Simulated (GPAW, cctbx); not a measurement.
# How far are the atoms of tetragonal HfO2 from free atoms?

Question: by how much does bonding change the X-ray structure factors of tetragonal HfO2, how firmly does DFT give the change, and what does a routine refinement make of it?

The start was typed in with rough parameters and relaxed. All numbers below are calculated.

### 1. Relax the structure

The density hangs on the geometry, so cell and atoms are relaxed first, with the symmetry held. The cutoff is set higher than for the density because stress converges slowly with plane waves.

Settings: GPAW 26.7.0, PBE, 900 eV, 5×5×4 k-points (along the axes of the calculation cell), Fermi–Dirac width 0.05 eV, BFGS to 0.03 eV/Å.

```text
cell
1.0
     3.600000000    0.000000000    0.000000000
     0.000000000    3.600000000    0.000000000
     0.000000000    0.000000000    5.200000000
Hf O
2 4
Direct
0.000000000 0.000000000 0.000000000
0.500000000 0.500000000 0.500000000
0.000000000 0.500000000 0.200000000
0.000000000 0.500000000 0.700000000
0.500000000 0.000000000 0.300000000
0.500000000 0.000000000 0.800000000
```

```console
$ OMP_NUM_THREADS=1 mpirun -n 8 gpaw python run.py > gpaw.log
```

```text
BFGS:    0      -56.402411        0.176601
BFGS:    1      -56.403232        0.156159
BFGS:    2      -56.405583        0.030554
BFGS:    3      -56.405629        0.026333
cell  3.6070 3.6070 5.2169  90.00 90.00 90.00
volume 67.876 A^3, largest force 0.021 eV/A, largest stress 0.37 GPa
```

After 3 steps the volume has changed by +0.7 % and the energy by -0.003 eV; the largest stress left is 0.37 GPa. It took 48 s on 8 cores of Arm Neoverse N1 (shared host), peak memory 1.6 GiB.

Relaxed structure: P4_2/nmc (no. 137, origin choice 1), a = 3.6070 Å, b = 3.6070 Å, c = 5.2169 Å, α = 90.00°, β = 90.00°, γ = 90.00°.

```
atom  mult.  x    y       z
 Hf1      2  0    0       0
  O1      4  0  1/2  0.2005
```

### 2. Density and charge transfer

X-rays see the whole electron density, so the PAW density is rebuilt with its core regions. Subtracting spherical free atoms from the same code cancels the cores and leaves the deformation density Δρ, the part due to bonding.

Settings: PBE, 550 eV, 5×5×4 k-points (along the axes of the calculation cell), Fermi–Dirac width 0.05 eV; primitive cell of 6 atoms.

```console
$ OMP_NUM_THREADS=1 mpirun -n 8 gpaw python run.py > gpaw.log
```

```text
|iter:   1|       0s |  -63.345287 | -0.00 |       |
|iter:   2|       0s |  -61.184002 | -1.42 | -0.81 |
|iter:   3|       1s |  -55.604387 | +0.05 | -0.86 |
...
|iter:   8|       4s |  -55.623348c| -6.33 | -3.83 |
|iter:   9|       5s |  -55.623349c| -6.85 | -4.19c|
|iter:  10|       5s |  -55.623349c| -7.51c| -4.90c|
```

```text
grid (40, 40, 60)  electrons 176.000  moved by bonding 2.002 e
deformation density beyond 0.5 A of the nuclei: max 0.290, min -0.147 e/A^3
atom        x       y       z   Voronoi charge  moment
Hf1    0.0000  0.0000  0.0000      0.581       0.00
Hf2    0.5000  0.5000  0.5000      0.581       0.00
O 3    0.0000  0.5000  0.2005     -0.291       0.00
O 4    0.0000  0.5000  0.7005     -0.291       0.00
O 5    0.5000  0.0000  0.2995     -0.291       0.00
O 6    0.5000  0.0000  0.7995     -0.291       0.00
mean inner potential of superposed free atoms 24.060 V
total magnetic moment 0.000 muB
```

Deformation density in a plane through the shortest contact of the Hf atom at the origin, in 0.01 e/Å³ (clipped at ±99); x from -1.6 to 3.7 Å, y from 2.4 down to -2.4 Å:

```text
  8  12  15   7   2  -3  -4  -4  -3  -4  -3   0   7   .   .   .
 26   .   .  13   5  -2  -4  -4  -4  -4  -3   0   7  12   .   .
 25   .   .  20   6  -3  -5  -5  -4  -4  -4  -2   3   8  13   8
  8  16  25  19   4  -7  -9  -7  -4  -3  -2  -2  -1  -1   1   1
 -1   3   6   2  -6 -12 -15 -10  -3   4   6   6   5  -1  -3  -3
  0  -4  -7  -3   .   .  -8  -7   8  18   .   .  11   3  -3  -4
  8  -2  -4  12   .   .  -6  -2  16  28   .   .  14   5  -3  -4
 13   2  -7  -2   .   .   2  -5   9  18   .   .  22   5  -5  -7
  6  -1  -9 -14 -11  -2  -5  -6  -1   6  10  17  10  -5 -12 -12
  2  -3  -7  -9  -8  -3   2   2  -1  -1  -2  -3  -4  -6  -8 -13
 -2  -4  -5  -4  -2   7  14  15   7   3  -5  -5   4   .   .  -6
 -4  -4  -4  -2   3  11   .   .  17  10  -1  -3   9   .   .  -3
 -4  -3  -3  -2   3  12   .   .  10  10  -1 -10 -11  -2  10  -3
```

Atoms in or within 0.15 Å of the plane: Hf (3.1, -1.8), Hf (0.0, 0.0), O (2.1, 0.0), O (-1.0, 1.8), O (0.8, -2.3), O (3.4, 2.3) Å. Dots mark points within about 0.45 Å of a nucleus; large values next to them are atomic features.

O gains most (-0.29 e) and Hf loses most (+0.58 e), as electronegativity suggests. Such charges fall far short of formal ones, since overlapping free atoms already put density on their neighbours. Along the shortest contact from the Hf atom at the map's origin, Hf–O at 2.08 Å, Δρ is +0.06 e/Å³ at the midpoint and highest, +0.29, 1.54 Å from Hf (points within 0.5 Å of a nucleus left out): little sits at the middle, as in a polar contact, whose build-up shifts to the more electronegative atom. At the midpoints of other shortest contacts it is -0.01 (O–O, 2.60 Å) e/Å³. Point values carry grid noise of about 0.01 e/Å³. The run needed 10 iterations, 15 s.

### 3. From the density to structure factors

The Fourier components of Δρ, added to those of the free atoms, give the static X-ray structure factors; the Mott–Bethe relation turns them into the Fourier components V of the potential that fast electrons feel.

```text
static structure factors of the conventional cell: F in electrons, V (Mott-Bethe) in volts
   h  k  l      d  |F| table  |F| free   |F| DFT   change   |V| free  |V| DFT  change %
   1  0  1  2.9669   126.024   125.961   125.858   -0.102    10.723   10.784      0.6
   0  0  2  2.6084   104.107   104.104   102.864   -1.240     6.379    6.949      8.9
   1  1  0  2.5505    99.496    99.506    97.897   -1.609     5.489    6.195     12.9
   1  0  2  2.1137    11.693    11.625    12.319    0.694     2.115    1.906     -9.9
   1  1  2  1.8236   126.111   125.779   126.364    0.585     9.934    9.803     -1.3
   2  0  0  1.8035   128.849   128.506   129.178    0.672    10.432   10.284     -1.4
   2  0  1  1.7045     0.000     0.000     0.072    0.072     0.000    0.014        -
   1  0  3  1.5664   105.619   105.384   105.429    0.044     6.399    6.391     -0.1
   2  1  1  1.5411   104.927   104.699   104.696   -0.003     6.303    6.304      0.0
   2  0  2  1.4834    91.464    91.262    91.385    0.123     3.971    3.953     -0.5
   2  1  2  1.3720     7.775     7.782     7.798    0.017     1.380    1.378     -0.2
   0  0  4  1.3042   101.468   101.322   101.133   -0.190     6.085    6.106      0.4
   2  2  0  1.2753   108.649   108.531   108.332   -0.199     7.410    7.432      0.3
   2  0  3  1.2518     0.000     0.000     0.059    0.059     0.000    0.006        -
```

The largest X-ray change among the ordinary reflections is -1.61 e on 110, 1.6 % of |F|. For electrons V goes as (Z − F)/g², so a change of F counts against Z − F, which is small at low angle and wherever the atoms' terms cancel: |V| of 110 moves by +12.9 % (5.49 to 6.20 V) against -1.6 % in |F|. 201 and 203 vanish for spherical atoms and reach 0.07 and 0.06 e through aspherical density alone. The tabulated Hartree–Fock atoms differ from the free DFT atoms by up to 0.34 e, so the choice of reference atom matters too.

### 4. The functional ladder

The same geometry is run with other functionals, to see whether the bonding signal is larger than the spread between approximations. Free atoms are LDA for LDA and PBE otherwise; meta-GGAs and hybrids keep PBE cores. Any other changed setting is in the row's label.

```
                 run  ΔF 110 (e)  ΔF 002 (e)  ΔF 102 (e)  q(O) (e)  moved (e)   time
                 PBE      -1.609      -1.240      +0.694    -0.291      2.002   15 s
                 LDA      -1.538      -1.184      +0.656    -0.283      1.904   14 s
                RPBE      -1.640      -1.264      +0.710    -0.295      2.051   15 s
              r2SCAN      -1.689      -1.302      +0.737    -0.312      2.161   80 s
          PBE 300 eV      -1.322      -1.004      +0.505    -0.274      2.258   18 s
          PBE 750 eV      -1.613      -1.243      +0.697    -0.291      1.977   25 s
           PBE 3×3×2      -1.612      -1.249      +0.697    -0.291      2.009   13 s
PBE 150 eV (unsound)      +0.512      +0.483      -0.634    -0.186      4.713  9.6 s
```

At the base's settings ΔF(110) spans -1.689 to -1.538 e, a spread of 9 % of the PBE value; over the three listed reflections the spread is at most 12 %, so sign and size hold across the functionals. The run marked unsound (cutoff far too low) misses ΔF(110) by 2.121 e. Times are from shared hosts.

### 5. Refining ordinary atoms against data with bonding

Routine crystallography fits spherical atoms. To see the bias, intensities are simulated from tabulated atoms plus the DFT change ΔF, so that bonding alone can misfit (2790 reflections of the full sphere, merged to the counts below, to 0.45 Å, 1.5 % proportional noise plus counting noise, assumed isotropic U as listed, Δρ smeared by the mean U) and refined with cctbx over different ranges.

| range | data | R1 | GooF | U Hf1 (true 0.0051) | U O1 (true 0.0106) | largest shift (Å) | Δρ max, min (e/Å³) |
| --- | --- | --- | --- | --- | --- | --- | --- |
| all data | 231 | 0.0034 | 1.16 | 0.0051 | 0.0107 | 0.0013 | 0.40, -0.37 |
| low resolution, d > 0.84 | 43 | 0.0041 | 1.72 | 0.0052 | 0.0114 | 0.0052 | 0.34, -0.25 |
| high order, d < 0.75 | 175 | 0.0031 | 0.98 | 0.0051 | 0.0107 | 0.0004 | 0.24, -0.23 |
| occupancies free, d > 0.7 | 68 | 0.0034 | 1.41 | 0.0051 | 0.0122 | 0.0003 | 0.37, -0.28 |

With all data GooF is 1.16, diluted by the many high-angle data; the misfit shows at low resolution; the top residual peak, near noise level, lies 0.57 Å from O and 1.67 Å from Hf. No U is off by more than 3 s.u. at low resolution. With Hf1 held at 1 and the scale free, the other occupancies refine to O1 1.036(0.011), on sites that are all full: they absorb part of the misfit, and only ratios to the fixed site mean anything. Reflections that vanish for spherical atoms get no phase and drop out of the difference map, which therefore understates the bond peaks.

### 6. Answer

Bonding moves 2.00 e in the primitive cell of tetragonal HfO2 and changes the ordinary structure factors of the conventional cell in the table above by at most 1.61 e (110, 1.6 %), and among reflections above 2 % of the strongest by up to 6.0 % (102); it gives 201, zero for spherical atoms, 0.07 e. The shortest bond, Hf–O, has Δρ = +0.06 e/Å³ at its midpoint, low for a shared bond; with the charge transfer this is a polar contact. At the base's settings ΔF(110) spans -1.689 to -1.538 e, a spread of 9 % of the PBE value; over the three listed reflections the spread is at most 12 %, so sign and size hold across the functionals. With all data GooF is 1.16, diluted by the many high-angle data. Limits: static density, frozen cores, no spin–orbit coupling.

[Outputs are excerpts: Python notices, other lines and further rows are left out; steps that failed or that the build refused (PBEsol, TPSS) are not shown.]

[Logs are printed without paths, hosts, clocks, repeated set-up lines and the standing remarks that a program may print on its own settings, such as how far it seeks lower states.]
